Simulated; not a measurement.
**Residual resistivity of an alloy: Nb(100) with 4 layers of random Nb-Os, 2x2**

Aim: the residual resistivity of a random alloy, from Nb(100) with 4 layers of random Nb-Os, 2x2 and longer regions.

Program: an electronic-structure code. Level of theory: plane-wave DFT, PBE, PAW files; ballistic transport by layer matching (Landauer), zero bias; PAW set soft_1. Results are calculated unless marked as measured.

### Step 1. Set-up

The cell holds 56 atoms: 52 Nb and 4 Os. Cell: a = 6.613 Å, b = 6.613 Å, c = 23.144 Å, α = 90.0°, β = 90.0°, γ = 90.0°. It derives from Nb. Regions: lead, 40 atoms (40 Nb); scattering region, 16 atoms (4 Os and 12 Nb). The structure is stacked along c, and the current runs across the ab planes.

### Step 2. With 4 alloy layers

In 4 layers a share of 0.25 of the sites is given to Os at random. The layers about the cell's end stay perfect and serve as the lead. Disorder leaves little or no symmetry, which makes such runs dear. Energies from -0.05 to 0.05 eV in steps of 0.05 eV are too few for the program's thermal sum, so it prints no conductance; for a metal the transmission near the Fermi level serves, at a fraction of the cost.

Contents of input.yaml:

```yaml
crystal:
  lattice:
    - [6.6126, 0.0, 0.0]
    - [0.0, 6.6126, 0.0]
    - [0.0, 0.0, 23.1441]
  atoms:
    - { symbol: Nb, position: [0.0, 0.0, 0.0357142857] }
    - { symbol: Nb, position: [0.0, 0.5, 0.0357142857] }
    - { symbol: Nb, position: [0.5, 0.0, 0.0357142857] }
    - { symbol: Nb, position: [0.5, 0.5, 0.0357142857] }
    - { symbol: Nb, position: [0.25, 0.25, 0.1071428571] }
    - { symbol: Nb, position: [0.25, 0.75, 0.1071428571] }
    - { symbol: Nb, position: [0.75, 0.25, 0.1071428571] }
    - { symbol: Nb, position: [0.75, 0.75, 0.1071428571] }
    - { symbol: Nb, position: [0.0, 0.0, 0.1785714286] }
    - { symbol: Nb, position: [0.0, 0.5, 0.1785714286] }
    - { symbol: Nb, position: [0.5, 0.0, 0.1785714286] }
    - { symbol: Nb, position: [0.5, 0.5, 0.1785714286] }
    - { symbol: Nb, position: [0.25, 0.25, 0.25] }
    - { symbol: Nb, position: [0.25, 0.75, 0.25] }
    - { symbol: Nb, position: [0.75, 0.25, 0.25] }
    - { symbol: Nb, position: [0.75, 0.75, 0.25] }
    - { symbol: Nb, position: [0.0, 0.0, 0.3214285714] }
    - { symbol: Nb, position: [0.0, 0.5, 0.3214285714] }
    - { symbol: Nb, position: [0.5, 0.0, 0.3214285714] }
    - { symbol: Nb, position: [0.5, 0.5, 0.3214285714] }
    - { symbol: Os, position: [0.25, 0.25, 0.3928571429] }
    - { symbol: Nb, position: [0.25, 0.75, 0.3928571429] }
    - { symbol: Nb, position: [0.75, 0.25, 0.3928571429] }
    - { symbol: Nb, position: [0.75, 0.75, 0.3928571429] }
    - { symbol: Nb, position: [0.0, 0.0, 0.4642857143] }
    - { symbol: Nb, position: [0.0, 0.5, 0.4642857143] }
    - { symbol: Os, position: [0.5, 0.0, 0.4642857143] }
    - { symbol: Nb, position: [0.5, 0.5, 0.4642857143] }
    - { symbol: Nb, position: [0.25, 0.25, 0.5357142857] }
    - { symbol: Nb, position: [0.25, 0.75, 0.5357142857] }
    - { symbol: Nb, position: [0.75, 0.25, 0.5357142857] }
    - { symbol: Nb, position: [0.75, 0.75, 0.5357142857] }
    - { symbol: Os, position: [0.0, 0.0, 0.6071428571] }
    - { symbol: Nb, position: [0.0, 0.5, 0.6071428571] }
    - { symbol: Nb, position: [0.5, 0.0, 0.6071428571] }
    - { symbol: Os, position: [0.5, 0.5, 0.6071428571] }
    - { symbol: Nb, position: [0.25, 0.25, 0.6785714286] }
    - { symbol: Nb, position: [0.25, 0.75, 0.6785714286] }
    - { symbol: Nb, position: [0.75, 0.25, 0.6785714286] }
    - { symbol: Nb, position: [0.75, 0.75, 0.6785714286] }
    - { symbol: Nb, position: [0.0, 0.0, 0.75] }
    - { symbol: Nb, position: [0.0, 0.5, 0.75] }
    - { symbol: Nb, position: [0.5, 0.0, 0.75] }
    - { symbol: Nb, position: [0.5, 0.5, 0.75] }
    - { symbol: Nb, position: [0.25, 0.25, 0.8214285714] }
    - { symbol: Nb, position: [0.25, 0.75, 0.8214285714] }
    - { symbol: Nb, position: [0.75, 0.25, 0.8214285714] }
    - { symbol: Nb, position: [0.75, 0.75, 0.8214285714] }
    - { symbol: Nb, position: [0.0, 0.0, 0.8928571429] }
    - { symbol: Nb, position: [0.0, 0.5, 0.8928571429] }
    - { symbol: Nb, position: [0.5, 0.0, 0.8928571429] }
    - { symbol: Nb, position: [0.5, 0.5, 0.8928571429] }
    - { symbol: Nb, position: [0.25, 0.25, 0.9642857143] }
    - { symbol: Nb, position: [0.25, 0.75, 0.9642857143] }
    - { symbol: Nb, position: [0.75, 0.25, 0.9642857143] }
    - { symbol: Nb, position: [0.75, 0.75, 0.9642857143] }
kpoints:
  mp_grid: { grid: [4, 4, 1] }
hamiltonian:
  xc: pbe
  pseudopotentials: { kind: paw, paw: { folder: soft_1 } }
scf:
  occupations: { method: fermi_dirac, width: 0.1 }
output:
  transmission: { leads: [[0, 4]], kmesh: [8, 8], e_range: [-0.05, 0.05], de: 0.05 }
  write_potential: true
  write_density: true
  volumetric_format: npy
```

Launch:

```bash
dft run input.yaml --threads 4 --pin off --max-ram 15360MiB --backend cpu --events-out ev --progress --plain --runs-dir out
```

Numbers of over 12 decimals in the logs are rounded to 6 here.

Output:

```text
Engine: dft, aarch64-unknown-linux-gnu
Pseudopotentials: kind: paw
Pseudopotential: Nb, paw, valence charge 13, recommended cutoff 420 eV (normal), soft_1/Nb.paw
Pseudopotential: Os, paw, valence charge 16, recommended cutoff 420 eV (normal), soft_1/Os.paw
Functional definition: PBE
  parameter kappa = 0.804
  parameter beta = 0.066725
  exchange = pbe_x(kappa = kappa, mu = beta*pi^2/3)
  correlation = pbe_c(beta = beta)
Crystal: 56 atoms, lattice volume = 1012.010 Å³
Basis set: ecut = 420 eV, 19757 PW (Γ)
Bands: 444, of which v1, the nominal top of the filled ones, is band 370 counted from 1 (369 counted from 0)
Symmetry: 2 space group operations
Space group: Cm (ITA 8), of the structure as read, at distance tolerance 1.0e-4 Å
k-points: 7 of 16 (time reversal used)
Non-local potential: Nb, projectors of the file, l = 0: 3, l = 1: 2, l = 2: 2, l = 3: 1
Non-local potential: Os, projectors of the file, l = 0: 3, l = 1: 2, l = 2: 2, l = 3: 1
PAW form: soft (Blöchl's): semilocal exchange-correlation on the pseudo side does not see the compensation charge
PAW one-centre angular grid: Nb, 590 points (default); XC on 64 Gauss nodes
PAW one-centre angular grid: Os, 590 points (default); XC on 64 Gauss nodes
Initial density: superposition of atomic densities (chi_scale 0.1, normalization cell, long waves of neutral atoms (reshape's long-wave potential 4.98 eV rms, cloud 3.08 Å wide))
Initial wavefunctions: pseudopotential atomic-orbital guess
Functional: x = pbe(κ = 0.804, μ = 0.219515), c = pbe(β = 0.066725)
SCF iter   1: F=—  HF=-282311.739401 eV  |F-HF|=—  |Δ(HF+E_count)|=         —  Δρ=1.06e-1  dr2=1.03e3  ethr=3.10e-3  ⟨swp⟩=6.1  Hψ=10837  notcnv=0  defer=3
preconditioner: auto → Kerker (q_TF=auto, 2.590 Å⁻¹)  [metal: Δε(μ)=0.004 eV  Ē_g=3.926 eV  σ=0.100 eV  W_gap=0.01  n_scr=294 (ndim 8)  ℏωp=19.9 eV  f_vac=0.000  D(μ)=57.74/eV (n_scr^D=578)]
SCF iter   2: F=—  HF=-282280.841152 eV  |F-HF|=—  |Δ(HF+E_count)|=    3.09e1  Δρ=5.80e-2  dr2=2.87e2  ethr=3.10e-3  ⟨swp⟩=3.1  Hψ=6566  notcnv=0  defer=44
SCF iter   3: F=—  HF=-282268.946952 eV  |F-HF|=—  |Δ(HF+E_count)|=    1.19e1  Δρ=9.24e-3  dr2=5.29e0  ethr=3.10e-3  ⟨swp⟩=5.3  Hψ=8808  notcnv=0  defer=24
SCF iter   4: F=—  HF=-282268.795963 eV  |F-HF|=—  |Δ(HF+E_count)|=   1.51e-1  Δρ=1.88e-3  dr2=1.21e-1  ethr=7.15e-4  ⟨swp⟩=4.0  Hψ=6090  notcnv=0  defer=7
SCF iter   5: F=—  HF=-282268.791108 eV  |F-HF|=—  |Δ(HF+E_count)|=   4.86e-3  Δρ=5.69e-4  dr2=2.36e-2  ethr=1.64e-5  ⟨swp⟩=2.0  Hψ=4752  notcnv=0  defer=7
SCF iter   6: F=—  HF=-282268.790094 eV  |F-HF|=—  |Δ(HF+E_count)|=   1.01e-3  Δρ=1.52e-4  dr2=2.34e-3  ethr=3.19e-6  ⟨swp⟩=1.6  Hψ=3197  notcnv=0  defer=7
SCF iter   7: F=—  HF=-282268.789985 eV  |F-HF|=—  |Δ(HF+E_count)|=   1.09e-4  Δρ=4.24e-5  dr2=1.07e-4  ethr=3.16e-7  ⟨swp⟩=2.0  Hψ=3190  notcnv=0  defer=5
SCF iter   8: F=—  HF=-282268.789974 eV  |F-HF|=—  |Δ(HF+E_count)|=   1.02e-5  Δρ=6.60e-6  dr2=2.60e-6  ethr=1.44e-8  ⟨swp⟩=2.0  Hψ=3948  notcnv=0  defer=5
SCF iter   9: F=—  HF=-282268.789275 eV  |F-HF|=—  |Δ(HF+E_count)|=   6.99e-4  Δρ=1.54e-6  dr2=2.22e-7  ethr=3.51e-10  ⟨swp⟩=2.1  Hψ=4265  notcnv=0  defer=5
SCF iter  10: F=-282268.789275 eV  HF=-282268.789275 eV  |F-HF|=3.67e-9  |Δ(HF+E_count)|=   8.56e-9  Δρ=2.70e-7  dr2=4.00e-9  ethr=1.35e-11  ⟨swp⟩=11.4  Hψ=8756  notcnv=0
SCF 1 converged in 10 iterations: F = -282268.789275 eV  dr2 = 4.00e-9
  greatest PAW one-centre occupation: 1.000 electrons in one spin orbital (limit 2), on the Os atom at site 35 (counted from 0), in its partial waves of l = 0
transmission: 90 of 882 steps passed
transmission: 180 of 882 steps passed
[...]
transmission: 882 of 882 steps passed
SCF converged after 10 iterations
Free energy (F): -282268.789275 eV
Harris-Foulkes:  -282268.789275 eV  (|F-HF|=3.67e-9)
Internal energy: -282266.710238 eV  (E = F + TS)
E sigma→0 (E₀):  -282267.749756 eV
Entropy (-TS):   -2.079037 eV (-37.126 meV/atom)
Fermi energy:    17.856328 eV
--- Per-component energies (eV) ---
  E_band       = -4231.882764
  E_kinetic    = 21335.109315
  E_local      = -39137.529125  (includes V_loc(G=0)·N_el)
  E_nonlocal   = 5711.757890
  E_hartree    = 13191.509870
  E_xc         = -9544.772765
  E_vxc        = -11407.278427  (∫ρ·V_xc dr)
  E_paw        = -196458.068147  (= ΣΔE_a)
  E_vpaw       = -7116.966909  (= ΣTr[D̂ρ^β])
  E_aug_tail   = 0.003777  (compensation charges beyond the density's cutoff)
  E_ewald      = -77364.721052
  E_smearing   = -2.079037  (= −TS)
  E_closure    = 0.000000  (closes the sum)
  Σ components = -282268.789275   (vs F -282268.789275, Δ=0.00e0)
--- Band table (eV; the first three rows and the last of 7) ---
  k-point 0: bands = [... 366 lower, 18.1975, 18.2772, 18.2829, 18.3030, 18.3479, 18.3621, 18.3900, 18.4027, ... 70 higher]
  k-point 1: bands = [... 366 lower, 18.0640, 18.1169, 18.1301, 18.1410, 18.1745, 18.2191, 18.2463, 18.3036, ... 70 higher]
  k-point 2: bands = [... 366 lower, 17.7884, 17.7897, 17.8068, 17.8180, 17.8596, 17.8985, 17.9775, 17.9958, ... 70 higher]
  k-point 6: bands = [... 366 lower, 17.1421, 17.1448, 17.2303, 17.2543, 17.2810, 17.2947, 17.3257, 17.3407, ... 70 higher]
--- Transmission ---
  basis      : 385 plane waves across, 42 finite elements along
  points     : 21, standing for a mesh of 8 x 8
  energies   : 3 from -0.050000 to 0.050000 eV about the Fermi level, 0.050000 eV apart; the leads are filled to 0.000000 eV, and channels, transmission and decay are at 0.000000 eV
  crystal 0  : Nb4, at the sites [0, 4], period 1.6531 Å, over 16.53 Å; its Hamiltonian steps by up to 8.6 meV
    offset         : up to 0.0000 Å between an atom of the period and one for which it stands
    channels       : 1.085938e1 a spin
    conductance    : none, the energies end too early or step too widely for 300 K: set another output.transmission.e_range or a lower de, or, where they end at an eighth of basis.ecutwfc, a higher one
  junction   : crystal 0 to crystal 0, 0.70 to 22.19 Å
    transmission   : 5.642451e0 a spin
    conductance    : none, the energies end too early or step too widely for 300 K: set another output.transmission.e_range or a lower de, or, where they end at an eighth of basis.ecutwfc, a higher one
```

It took 10 min on 4 threads of Arm Neoverse V2, shared host; peak memory 8.1 GiB; 34 min of CPU time.

Reading the cycles: dr2 is the Hartree energy of the density residual (eV), the measure of convergence; HF is the Harris–Foulkes estimate of the energy, which meets the free energy F at convergence.

This step gave:

| Property | Result |
| --- | --- |
| free energy | -282268.7893 eV |
| energy at zero smearing | -282267.7498 eV |
| Fermi energy | 17.86 eV |
| cell area | 43.73 Å² |
| transmission per spin nearest the Fermi level | 5.642 |
| open channels per spin nearest the Fermi level | 10.86 |
| step of the lead's potential | 8.6 meV |

Per spin. Transmission, zone mean against energy, zero at the Fermi level:

```
energy (eV)  transmission, zone mean
    -0.0500                     5.82
     0.0000                     5.64
     0.0500                     5.48
```

Per spin. Open channels, zone mean, lead against energy, zero at the Fermi level:

```
energy (eV)  open channels, zone mean, lead
    -0.0500                            11.7
     0.0000                            10.9
     0.0500                            10.2
```

Transmission over k1 and k2. At 0.0000 eV from the Fermi level.

Ten even steps from '_' (2.73) to '@' (8.27):
```
____::++##++--__
__::**%%@@%%**--
--++%%%%@@%%%%++
++##@@@@@@@@@@##
--++%%%%@@%%%%++
__--**%%@@%%**::
____--++##++::__
..____--++--____
```
Columns: k1 (b1) from -0.5 to 0.375; rows upwards: k2 (b2) from -0.5 to 0.375.

Open channels over k1 and k2. At 0.0000 eV from the Fermi level.

Values, 8 rows by 8 columns:
```
 4.0  9.0  9.0 14.0 14.0 14.0  9.0  9.0
10.0  9.0 10.0 12.0 14.0 12.0 10.0  9.0
10.0 14.0 12.0 11.0 11.0 11.0 12.0 14.0
14.0 14.0 14.0 11.0 11.0 11.0 14.0 14.0
10.0 14.0 12.0 11.0 11.0 11.0 12.0 14.0
10.0  9.0 10.0 12.0 14.0 12.0 10.0  9.0
 4.0  9.0  9.0 14.0 14.0 14.0  9.0  9.0
 4.0  4.0 10.0 10.0 14.0 10.0 10.0  4.0
```
Columns: k1 (b1) from -0.5 to 0.375; rows upwards: k2 (b2) from -0.5 to 0.375.

Over the solved energies the transmission per spin lies between 5.48 and 5.82, out of 10.9 channels of the lead on average (up to 11.7).

### Step 3. With 8 alloy layers

In 8 layers a share of 0.25 of the sites is given to Os at random. A fresh draw is used; the growth of the resistance with length is what counts.

System of this step: Nb(100) with 8 layers of random Nb-Os, 2x2. The cell holds 72 atoms: 64 Nb and 8 Os. Cell: a = 6.613 Å, b = 6.613 Å, c = 29.757 Å, α = 90.0°, β = 90.0°, γ = 90.0°. It derives from Nb. Regions: lead, 40 atoms (40 Nb); scattering region, 32 atoms (24 Nb and 8 Os). The structure is stacked along c, and the current runs across the ab planes.

Contents of input.yaml:

```yaml
crystal:
  lattice:
    - [6.6126, 0.0, 0.0]
    - [0.0, 6.6126, 0.0]
    - [0.0, 0.0, 29.7567]
  atoms:
    - { symbol: Nb, position: [0.0, 0.0, 0.0277777778] }
    - { symbol: Nb, position: [0.0, 0.5, 0.0277777778] }
    - { symbol: Nb, position: [0.5, 0.0, 0.0277777778] }
    - { symbol: Nb, position: [0.5, 0.5, 0.0277777778] }
    - { symbol: Nb, position: [0.25, 0.25, 0.0833333333] }
    - { symbol: Nb, position: [0.25, 0.75, 0.0833333333] }
    - { symbol: Nb, position: [0.75, 0.25, 0.0833333333] }
    - { symbol: Nb, position: [0.75, 0.75, 0.0833333333] }
    - { symbol: Nb, position: [0.0, 0.0, 0.1388888889] }
    - { symbol: Nb, position: [0.0, 0.5, 0.1388888889] }
    - { symbol: Nb, position: [0.5, 0.0, 0.1388888889] }
    - { symbol: Nb, position: [0.5, 0.5, 0.1388888889] }
    - { symbol: Nb, position: [0.25, 0.25, 0.1944444444] }
    - { symbol: Nb, position: [0.25, 0.75, 0.1944444444] }
    - { symbol: Nb, position: [0.75, 0.25, 0.1944444444] }
    - { symbol: Nb, position: [0.75, 0.75, 0.1944444444] }
    - { symbol: Nb, position: [0.0, 0.0, 0.25] }
    - { symbol: Nb, position: [0.0, 0.5, 0.25] }
    - { symbol: Nb, position: [0.5, 0.0, 0.25] }
    - { symbol: Nb, position: [0.5, 0.5, 0.25] }
    - { symbol: Nb, position: [0.25, 0.25, 0.3055555556] }
    - { symbol: Nb, position: [0.25, 0.75, 0.3055555556] }
    - { symbol: Nb, position: [0.75, 0.25, 0.3055555556] }
    - { symbol: Nb, position: [0.75, 0.75, 0.3055555556] }
    - { symbol: Nb, position: [0.0, 0.0, 0.3611111111] }
    - { symbol: Nb, position: [0.0, 0.5, 0.3611111111] }
    - { symbol: Nb, position: [0.5, 0.0, 0.3611111111] }
    - { symbol: Nb, position: [0.5, 0.5, 0.3611111111] }
    - { symbol: Nb, position: [0.25, 0.25, 0.4166666667] }
    - { symbol: Os, position: [0.25, 0.75, 0.4166666667] }
    - { symbol: Nb, position: [0.75, 0.25, 0.4166666667] }
    - { symbol: Nb, position: [0.75, 0.75, 0.4166666667] }
    - { symbol: Os, position: [0.0, 0.0, 0.4722222222] }
    - { symbol: Nb, position: [0.0, 0.5, 0.4722222222] }
    - { symbol: Nb, position: [0.5, 0.0, 0.4722222222] }
    - { symbol: Os, position: [0.5, 0.5, 0.4722222222] }
    - { symbol: Os, position: [0.25, 0.25, 0.5277777778] }
    - { symbol: Nb, position: [0.25, 0.75, 0.5277777778] }
    - { symbol: Nb, position: [0.75, 0.25, 0.5277777778] }
    - { symbol: Nb, position: [0.75, 0.75, 0.5277777778] }
    - { symbol: Nb, position: [0.0, 0.0, 0.5833333333] }
    - { symbol: Nb, position: [0.0, 0.5, 0.5833333333] }
    - { symbol: Nb, position: [0.5, 0.0, 0.5833333333] }
    - { symbol: Nb, position: [0.5, 0.5, 0.5833333333] }
    - { symbol: Nb, position: [0.25, 0.25, 0.6388888889] }
    - { symbol: Os, position: [0.25, 0.75, 0.6388888889] }
    - { symbol: Nb, position: [0.75, 0.25, 0.6388888889] }
    - { symbol: Nb, position: [0.75, 0.75, 0.6388888889] }
    - { symbol: Os, position: [0.0, 0.0, 0.6944444444] }
    - { symbol: Nb, position: [0.0, 0.5, 0.6944444444] }
    - { symbol: Os, position: [0.5, 0.0, 0.6944444444] }
    - { symbol: Os, position: [0.5, 0.5, 0.6944444444] }
    - { symbol: Nb, position: [0.25, 0.25, 0.75] }
    - { symbol: Nb, position: [0.25, 0.75, 0.75] }
    - { symbol: Nb, position: [0.75, 0.25, 0.75] }
    - { symbol: Nb, position: [0.75, 0.75, 0.75] }
    - { symbol: Nb, position: [0.0, 0.0, 0.8055555556] }
    - { symbol: Nb, position: [0.0, 0.5, 0.8055555556] }
    - { symbol: Nb, position: [0.5, 0.0, 0.8055555556] }
    - { symbol: Nb, position: [0.5, 0.5, 0.8055555556] }
    - { symbol: Nb, position: [0.25, 0.25, 0.8611111111] }
    - { symbol: Nb, position: [0.25, 0.75, 0.8611111111] }
    - { symbol: Nb, position: [0.75, 0.25, 0.8611111111] }
    - { symbol: Nb, position: [0.75, 0.75, 0.8611111111] }
    - { symbol: Nb, position: [0.0, 0.0, 0.9166666667] }
    - { symbol: Nb, position: [0.0, 0.5, 0.9166666667] }
    - { symbol: Nb, position: [0.5, 0.0, 0.9166666667] }
    - { symbol: Nb, position: [0.5, 0.5, 0.9166666667] }
    - { symbol: Nb, position: [0.25, 0.25, 0.9722222222] }
    - { symbol: Nb, position: [0.25, 0.75, 0.9722222222] }
    - { symbol: Nb, position: [0.75, 0.25, 0.9722222222] }
    - { symbol: Nb, position: [0.75, 0.75, 0.9722222222] }
kpoints:
  mp_grid: { grid: [4, 4, 1] }
hamiltonian:
  xc: pbe
  pseudopotentials: { kind: paw, paw: { folder: soft_1 } }
scf:
  occupations: { method: fermi_dirac, width: 0.1 }
output:
  transmission: { leads: [[0, 4]], kmesh: [8, 8], e_range: [-0.05, 0.05], de: 0.05 }
  write_potential: true
  write_density: true
  volumetric_format: npy
```

Output:

```text
[...]
Crystal: 72 atoms, lattice volume = 1301.156 Å³
Basis set: ecut = 420 eV, 25467 PW (Γ)
Bands: 576, of which v1, the nominal top of the filled ones, is band 480 counted from 1 (479 counted from 0)
Symmetry: 1 space group operations
[...]
k-points: 10 of 16 (time reversal used)
[...]
SCF iter   1: F=—  HF=-382518.040493 eV  |F-HF|=—  |Δ(HF+E_count)|=         —  Δρ=1.25e-1  dr2=2.80e3  ethr=3.10e-3  ⟨swp⟩=7.1  Hψ=22134  notcnv=0  defer=11
[...]
SCF iter  11: F=-382440.627840 eV  HF=-382440.627840 eV  |F-HF|=1.28e-8  |Δ(HF+E_count)|=   5.06e-9  Δρ=4.34e-7  dr2=1.37e-8  ethr=1.04e-11  ⟨swp⟩=11.3  Hψ=16547  notcnv=0
SCF 1 converged in 11 iterations: F = -382440.627840 eV  dr2 = 1.37e-8
[...]
transmission: 192 of 1870 steps passed
transmission: 375 of 1870 steps passed
[...]
transmission: 1870 of 1870 steps passed
SCF converged after 11 iterations
Free energy (F): -382440.627840 eV
[...]
Internal energy: -382438.141778 eV  (E = F + TS)
E sigma→0 (E₀):  -382439.384809 eV
Entropy (-TS):   -2.486062 eV (-34.529 meV/atom)
Fermi energy:    17.965588 eV
[...]
--- Band table (eV; the first three rows and the last of 10) ---
  k-point 0: bands = [... 476 lower, 18.3392, 18.3527, 18.3853, 18.3925, 18.4050, 18.4146, 18.4305, 18.4439, ... 92 higher]
  k-point 1: bands = [... 476 lower, 18.1393, 18.1480, 18.1596, 18.1714, 18.2108, 18.2488, 18.2689, 18.2959, ... 92 higher]
  k-point 2: bands = [... 476 lower, 17.8632, 17.8920, 17.9066, 17.9097, 17.9245, 17.9388, 17.9891, 17.9907, ... 92 higher]
  k-point 9: bands = [... 476 lower, 17.2900, 17.3034, 17.3217, 17.3269, 17.4197, 17.4421, 17.4582, 17.4757, ... 92 higher]
--- Transmission ---
  basis      : 385 plane waves across, 55 finite elements along
  points     : 34, standing for a mesh of 8 x 8
[...]
channels       : 1.085938e1 a spin
[...]
junction   : crystal 0 to crystal 0, 2.35 to 30.45 Å
    transmission   : 3.755044e0 a spin
[...]
```

Run time: 23 min. Hardware: 4 threads; peak memory 8.5 GiB.

This step gave:

- free energy: -382440.6278 eV
- energy at zero smearing: -382439.3848 eV
- Fermi energy: 17.97 eV
- transmission per spin nearest the Fermi level: 3.755
- step of the lead's potential: 3.4 meV

Per spin. Table of transmission, zone mean by energy, zero at the Fermi level:

```
energy (eV)  transmission, zone mean
    -0.0500                     3.89
     0.0000                     3.76
     0.0500                     3.68
```

Over the solved energies the transmission per spin lies between 3.68 and 3.89, out of 10.9 channels of the lead on average (up to 11.7).

(Continued in part 2 of 2.)

[Logs are printed without paths, hosts, clocks, repeated set-up lines and the standing remarks that a program may print on its own settings, such as how far it seeks lower states.]

[Hosts, paths, dates, database ids (printed as entryN), source tags and the programs' standing remarks are cut or masked in the printed files.]
